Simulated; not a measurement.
Computed results, one entry a study.

```
Slab bands of 2 layers of Li on Au(111)
1.0
     2.88500    0.00000    0.00000
     1.44250    2.49848    0.00000
     0.00000    0.00000   39.20030
Au Li
8 2
Direct
  0.00000 0.00000 0.22322
  0.33333 0.33333 0.28714
  0.66667 0.66667 0.34977
  0.00000 0.00000 0.40986
  0.33333 0.33333 0.46995
  0.66667 0.66667 0.53005
  0.00000 0.00000 0.59320
  0.33333 0.33333 0.65831
  0.66667 0.66667 0.71141
  0.00000 0.00000 0.77539
# method: plane-wave DFT, PBE, built-in PAW (and 2 further levels or steps)
# program: unnamed code
# settings of one run: cutoff 420 eV, 18×18×1 k-mesh, Fermi-Dirac occupations, smearing width 0.05 eV, surface 2 layers of Li on Au(111), PAW set soft 2
# cost: 5 runs, 31 min in all on 4 threads of Arm Neoverse V1, shared host (the runs of this entry)
# notes: The program’s warnings: xc potential rough in thin density. The in-plane lattice is held at a typed value, so part of the relaxation answers the strain against the functional’s own lattice constant. Image-potential states are missing at this level, since the potential falls off too fast in the vacuum.
# work function, upper face: 3.61 eV
# work function, lower face: 5.24 eV
# largest split over 2k that stays linear in k: 0.715 eV Å
# level with weight on the outer layers nearest the Fermi level at the zone centre: -0.285 eV
# level with weight on the outer layers nearest the Fermi level at M: -1.38 eV
```

[Logs are printed without paths, hosts, clocks, repeated set-up lines and the standing remarks that a program may print on its own settings, such as how far it seeks lower states.]

[Hosts, paths, dates, database ids (printed as entryN), source tags and the programs' standing remarks are cut or masked in the printed files.]

[Maps of the electrostatic potential energy from the program leave out the sawtooth potential of an applied field or a dipole correction, so their vacuum need not be flat; planar profiles and work functions include it.]
